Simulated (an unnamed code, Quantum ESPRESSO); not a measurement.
# YbH3 (Fm-3m): zone-centre phonons, part 2 of 3

Aim: the zone-centre modes of YbH3 (Fm-3m).

Quantum ESPRESSO 7.5; DFT PBEsol, scalar-relativistic, plane waves, PseudoDojo norm-conserving, 4f in core pseudopotentials.

So far. Step 2 (A probe with smearing): No gap opens on this mesh, so smearing is kept; the start stands at -13 GPa. Step 4 (Self-consistent run for the response): The cell stands at -0.086 GPa, close enough for phonons. The relaxed cell has a = 4.953 Å (conventional setting).

## Step 5: Linear response at Γ

At q = 0 one unit cell holds all displacements; symmetry groups them into irreducible representations that are solved one by one. With smeared occupations no response to a homogeneous field can be asked.

Input file ph.in:

```
phonons
 &inputph
    prefix='x',
    outdir='./tmp',
    fildyn='g.dyn',
    tr2_ph=1.0d-18,
    alpha_mix(1)=0.4,
    nmix_ph=8,
 /
0.000000000 0.000000000 0.000000000
```

Started as:

```sh
$ OMP_NUM_THREADS=1 mpirun -n 4 ph.x -nk 4 -in ph.in > ph.out
```

Log:

```text
[banners, grids, parts of the stress and lines that vanish by symmetry left out]
[banner, memory and clock lines left out]
Program PHONON v.7.5

     ./tmp/x.save/

     IMPORTANT: XC functional enforced from input :
     Exchange-correlation= PBESOL
                           (   1   4  10   8   0   0   0)
     Any further DFT definition will be discarded
     Please, verify this is what you really want

     G-vector sticks info

     Reading collected, re-writing distributed wavefunctions in ./tmp/

     Number and degeneracy of irreps per q-point
       N         xq(1)         xq(2)         xq(3)   N irreps
       1   0.000000000   0.000000000   0.000000000       4
        3   3   3   3

     Calculation of q =    0.0000000   0.0000000   0.0000000

     phonons

     bravais-lattice index     =            0
     lattice parameter (alat)  =       6.6189  a.u.
     unit-cell volume          =     205.0440 (a.u.)^3
     number of atoms/cell      =            4
     number of atomic types    =            2
     kinetic-energy cut-off    =      64.0000  Ry
     charge density cut-off    =     256.0000  Ry
     convergence threshold     =      1.0E-18
     beta                      =       0.4000
     number of iterations used =            8
     Exchange-correlation= PBESOL
                           (   1   4  10   8   0   0   0)

     celldm(1)=    6.61892  celldm(2)=    0.00000  celldm(3)=    0.00000
     celldm(4)=    0.00000  celldm(5)=    0.00000  celldm(6)=    0.00000

     crystal axes: (cart. coord. in units of alat)
               a(1) = ( -0.7071  0.0000  0.7071 )
               a(2) = (  0.0000  0.7071  0.7071 )
               a(3) = ( -0.7071  0.7071  0.0000 )

     reciprocal axes: (cart. coord. in units 2 pi/alat)
               b(1) = ( -0.7071 -0.7071  0.7071 )
               b(2) = (  0.7071  0.7071  0.7071 )
               b(3) = ( -0.7071  0.7071 -0.7071 )

     Atoms inside the unit cell:

     Cartesian axes

     site n.  atom      mass           positions (alat units)
        1  Yb    173.0540   tau(    1) = (    0.00000    0.00000    0.00000  )
        2  H       1.0080   tau(    2) = (   -0.35355    0.35355    0.35355  )
        3  H       1.0080   tau(    3) = (   -1.06066    1.06066    1.06066  )
        4  H       1.0080   tau(    4) = (   -0.70711    0.70711    0.70711  )

     Computing dynamical matrix for
                    q = (   0.0000000   0.0000000   0.0000000 )

     49 Sym.Ops. (with q -> -q+G )

     G cutoff =  284.0893  (  14211 G-vectors)     FFT grid: ( 36, 36, 36)

     number of k points=    72  Marzari-Vanderbilt smearing, width (Ry)=  0.0200
                       cart. coord. in units 2pi/alat
        k(    1) = (   0.0000000   0.0000000   0.0000000), wk =   0.0011574
        k(    2) = (  -0.0589256   0.0589256  -0.0589256), wk =   0.0092593
        k(    3) = (  -0.1178511   0.1178511  -0.1178511), wk =   0.0092593
        [... further k-points left out ...]

     PseudoPot. # 1 for Yb read from file:
     ./pseudo/Yb.upf
     Pseudo is Norm-conserving + core correction, Zval = 11.0
     Using radial grid of 1990 points,  8 beta functions with:
                l(1) =   0
                l(2) =   0
                l(3) =   1
                l(4) =   1
                l(5) =   2
                l(6) =   2
                l(7) =   3
                l(8) =   3

     PseudoPot. # 2 for H  read from file:
     ./pseudo/H.upf
     Pseudo is Norm-conserving, Zval =  1.0
     Using radial grid of 1180 points,  3 beta functions with:
                l(1) =   0
                l(2) =   0
                l(3) =   1

     Mode symmetry, O_h (m-3m)  point group:

     Atomic displacements:
     There are    4 irreducible representations

     Representation     1      3 modes -  To be done

     Representation     2      3 modes -  To be done

     Representation     3      3 modes -  To be done

     Representation     4      3 modes -  To be done

     Alpha used in Ewald sum =   2.6000

     Representation #   1 modes #   1   2   3

     Self-consistent Calculation
      thresh= 1.000E-02 alpha_mix =  0.400 |ddv_scf|^2 =  2.044E-08
      thresh= 1.430E-05 alpha_mix =  0.400 |ddv_scf|^2 =  3.343E-09
      thresh= 5.782E-06 alpha_mix =  0.400 |ddv_scf|^2 =  1.045E-11
      thresh= 3.232E-07 alpha_mix =  0.400 |ddv_scf|^2 =  1.540E-13
      thresh= 3.924E-08 alpha_mix =  0.400 |ddv_scf|^2 =  2.632E-14
      thresh= 1.622E-08 alpha_mix =  0.400 |ddv_scf|^2 =  3.231E-17
      thresh= 5.684E-10 alpha_mix =  0.400 |ddv_scf|^2 =  4.830E-18
      thresh= 2.198E-10 alpha_mix =  0.400 |ddv_scf|^2 =  4.978E-21

     End of self-consistent calculation

     Convergence has been achieved

     Representation #   2 modes #   4   5   6

     Self-consistent Calculation
      thresh= 1.000E-02 alpha_mix =  0.400 |ddv_scf|^2 =  9.326E-09
      thresh= 9.657E-06 alpha_mix =  0.400 |ddv_scf|^2 =  1.844E-09
      thresh= 4.295E-06 alpha_mix =  0.400 |ddv_scf|^2 =  2.353E-11
      thresh= 4.851E-07 alpha_mix =  0.400 |ddv_scf|^2 =  8.081E-13
      thresh= 8.989E-08 alpha_mix =  0.400 |ddv_scf|^2 =  2.165E-13
      thresh= 4.653E-08 alpha_mix =  0.400 |ddv_scf|^2 =  1.095E-15
[...]
End of self-consistent calculation

     Convergence has been achieved

     Representation #   3 modes #   7   8   9

     Self-consistent Calculation
[...]
End of self-consistent calculation

     Convergence has been achieved

     Representation #   4 modes #  10  11  12

     Self-consistent Calculation
[...]
thresh= 3.381E-05 alpha_mix =  0.400 |ddv_scf|^2 =  1.248E-09
      thresh= 3.533E-06 alpha_mix =  0.400 |ddv_scf|^2 =  9.666E-12
      thresh= 3.109E-07 alpha_mix =  0.400 |ddv_scf|^2 =  2.190E-12
      thresh= 1.480E-07 alpha_mix =  0.400 |ddv_scf|^2 =  2.066E-14
      thresh= 1.437E-08 alpha_mix =  0.400 |ddv_scf|^2 =  3.271E-16
      thresh= 1.809E-09 alpha_mix =  0.400 |ddv_scf|^2 =  5.244E-17
      thresh= 7.242E-10 alpha_mix =  0.400 |ddv_scf|^2 =  1.197E-19

     End of self-consistent calculation

     Convergence has been achieved

     Number of q in the star =    1
     List of q in the star:
          1   0.000000000   0.000000000   0.000000000

     Diagonalizing the dynamical matrix

     q = (    0.000000000   0.000000000   0.000000000 )

 **************************************************************************
     freq (    1) =      -4.393086 [THz] =    -146.537564 [cm-1]
     freq (    2) =      -4.393086 [THz] =    -146.537564 [cm-1]
     freq (    3) =      -4.393086 [THz] =    -146.537564 [cm-1]
     freq (    4) =      -0.159191 [THz] =      -5.310044 [cm-1]
     freq (    5) =      -0.159191 [THz] =      -5.310044 [cm-1]
     freq (    6) =      -0.159191 [THz] =      -5.310044 [cm-1]
     freq (    7) =      33.666053 [THz] =    1122.978658 [cm-1]
     freq (    8) =      33.666053 [THz] =    1122.978658 [cm-1]
     freq (    9) =      33.666053 [THz] =    1122.978658 [cm-1]
     freq (   10) =      33.859594 [THz] =    1129.434479 [cm-1]
     freq (   11) =      33.859594 [THz] =    1129.434479 [cm-1]
     freq (   12) =      33.859594 [THz] =    1129.434479 [cm-1]
 **************************************************************************

     Mode symmetry, O_h (m-3m)  point group:

     freq (   1-   3) =       -146.5  [cm-1]   --> T_1u G_15  G_4- I
     freq (   4-   6) =         -5.3  [cm-1]   --> T_1u G_15  G_4- I
     freq (   7-   9) =       1123.0  [cm-1]   --> T_2g G_25' G_5+ R
     freq (  10-  12) =       1129.4  [cm-1]   --> T_1u G_15  G_4- I
```

Read from the output:

```
largest acoustic frequency at the zone centre before the sum rule : -5.31 cm⁻¹
highest optical zone-centre mode (no LO-TO term)                  : 1129 cm⁻¹
lowest optical zone-centre mode                                   : -146.5 cm⁻¹
```

Optical modes; normalised displacements of the dynamical-matrix file. Modes at Γ, with each element's share of the kinetic energy (negative means imaginary):

| mode | frequency (cm⁻¹) | symmetry | Yb % | H % |
| --- | --- | --- | --- | --- |
| 1 | -146.5 | T1u | 1 | 99 |
| 2 | -146.5 | T1u | 1 | 99 |
| 3 | -146.5 | T1u | 1 | 99 |
| 4 | 1123.0 | T2g | 0 | 100 |
| 5 | 1123.0 | T2g | 0 | 100 |
| 6 | 1123.0 | T2g | 0 | 100 |
| 7 | 1129.4 | T1u | 0 | 100 |
| 8 | 1129.4 | T1u | 0 | 100 |
| 9 | 1129.4 | T1u | 0 | 100 |

Displacements in mode 2 (-146.5 cm⁻¹), the largest set to 1:
```
Yb1 -0.01  0.00  0.00
H2   0.39 -0.05 -0.09
H3   0.39 -0.05 -0.09
H4   1.00 -0.12 -0.22
```

Displacements in mode 7 (1129.4 cm⁻¹), the largest set to 1:
```
Yb1  0.00  0.00  0.01
H2   0.22 -0.34 -1.00
H3   0.22 -0.34 -1.00
H4  -0.17  0.27  0.78
```

The acoustic modes at Γ come out as far as 5.3 cm⁻¹ from zero, where they should vanish, a small numerical error. The lowest optical mode is imaginary, 147i cm⁻¹, an instability at this level and on this k mesh.

## Step 6: Modes with the sum rule

A rigid shift of the crystal must cost nothing, but grids and finite bases break this; the acoustic sum rule is imposed before the matrix is diagonalised again.

Input file dynmat.in:

```
 &input
    fildyn='g.dyn',
    asr='simple',
 /
```

Started as:

```sh
$ dynmat.x -in dynmat.in > dynmat.out
```

Log:

```text
[banner, memory and clock lines left out]
Program DYNMAT v.7.5

     Reading Dynamical Matrix from file g.dyn
     ...Force constants read
     ...epsilon and Z* not read (not found on file)
     A direction for q was not specified:TO-LO splitting will be absent

     Polarizability (A^3 units)
     multiply by 1.000000 for Clausius-Mossotti correction
         0.000000    0.000000    0.000000
         0.000000    0.000000    0.000000
         0.000000    0.000000    0.000000

     IR activities are in (D/A)^2/amu units

# mode   [cm-1]    [THz]      IR
    1   -142.58   -4.2743    0.0000
    2   -142.58   -4.2743    0.0000
    3   -142.58   -4.2743    0.0000
    4     -0.00   -0.0000    0.0000
    5     -0.00   -0.0000    0.0000
    6      0.00    0.0000    0.0000
    7   1123.54   33.6828    0.0000
    8   1123.54   33.6828    0.0000
    9   1123.54   33.6828    0.0000
   10   1129.98   33.8758    0.0000
   11   1129.98   33.8758    0.0000
   12   1129.98   33.8758    0.0000

[end of the log left out, with the tail of the file of modes that dynmat.x writes under the same name]
```

Read from the output:

```yaml
highest_optical_zone_centre_mode_no_lo_to_term: 1130 cm⁻¹
lowest_optical_zone_centre_mode: -142.6 cm⁻¹
```

Zone-centre frequencies as printed; negative means imaginary. Modes:

```csv
mode,frequency (cm⁻¹)
1,-142.6
2,-142.6
3,-142.6
4,0
5,0
6,0
7,1124
8,1124
9,1124
10,1130
11,1130
12,1130
```

The rule also moves an optical mode by 4.0 cm⁻¹.

## Step 7: Sum rules set otherwise: a sum rule for molecules or wires on a crystal

This rule also removes rotations, which suits molecules and not a crystal; it is tried to see the harm.

Input file dynmat.in:

```
 &input
    fildyn='g.dyn',
    asr='zero-dim',
 /
```

Started as:

```sh
$ dynmat.x -in dynmat.in > dynmat.out
```

Log:

```text
[banner, memory and clock lines left out]
Program DYNMAT v.7.5

     Reading Dynamical Matrix from file g.dyn
     ...Force constants read
     ...epsilon and Z* not read (not found on file)
     Acoustic Sum Rule: || Z*(ASR) - Z*(orig)|| =    0.000000E+00
     Acoustic Sum Rule: ||dyn(ASR) - dyn(orig)||=    1.662537E-01
     A direction for q was not specified:TO-LO splitting will be absent

     Polarizability (A^3 units)
     multiply by 1.000000 for Clausius-Mossotti correction
         0.000000    0.000000    0.000000
         0.000000    0.000000    0.000000
         0.000000    0.000000    0.000000

     IR activities are in (D/A)^2/amu units

# mode   [cm-1]    [THz]      IR
    1   -144.31   -4.3262    0.0000
    2     -0.00   -0.0000    0.0000
    3     -0.00   -0.0000    0.0000
    4      0.00    0.0000    0.0000
    5      0.00    0.0000    0.0000
    6      0.00    0.0000    0.0000
    7    595.87   17.8636    0.0000
    8    595.87   17.8636    0.0000
    9   1122.98   33.6661    0.0000
   10   1129.52   33.8622    0.0000
   11   1206.00   36.1549    0.0000
   12   1206.00   36.1549    0.0000

   )
[end of the log left out, with the tail of the file of modes that dynmat.x writes under the same name]
```

The program raised no error, yet the settings are not those of a careful run.

The fault: a sum rule for molecules or wires on a crystal; 2 optical modes are projected out to zero frequency, as if they were rotations.

For a crystal the rule has to be 'simple' or 'crystal'.

Zone-centre frequencies as printed; negative means imaginary. Modes:

| mode | frequency (cm⁻¹) |
| --- | --- |
| 1 | -144.3 |
| 2 | 0 |
| 3 | 0 |
| 4 | 0 |
| 5 | 0 |
| 6 | 0 |
| 7 | 595.9 |
| 8 | 595.9 |
| 9 | 1123 |
| 10 | 1130 |
| 11 | 1206 |
| 12 | 1206 |

(Continued in part 3 of 3.)

[Host names and launcher messages were left out of these logs when they were recorded.]

[Logs are printed without paths, hosts, clocks, repeated set-up lines and the standing remarks that a program may print on its own settings, such as how far it seeks lower states.]

[Hosts, paths, dates, database ids (printed as entryN), source tags and the programs' standing remarks are cut or masked in the printed files.]
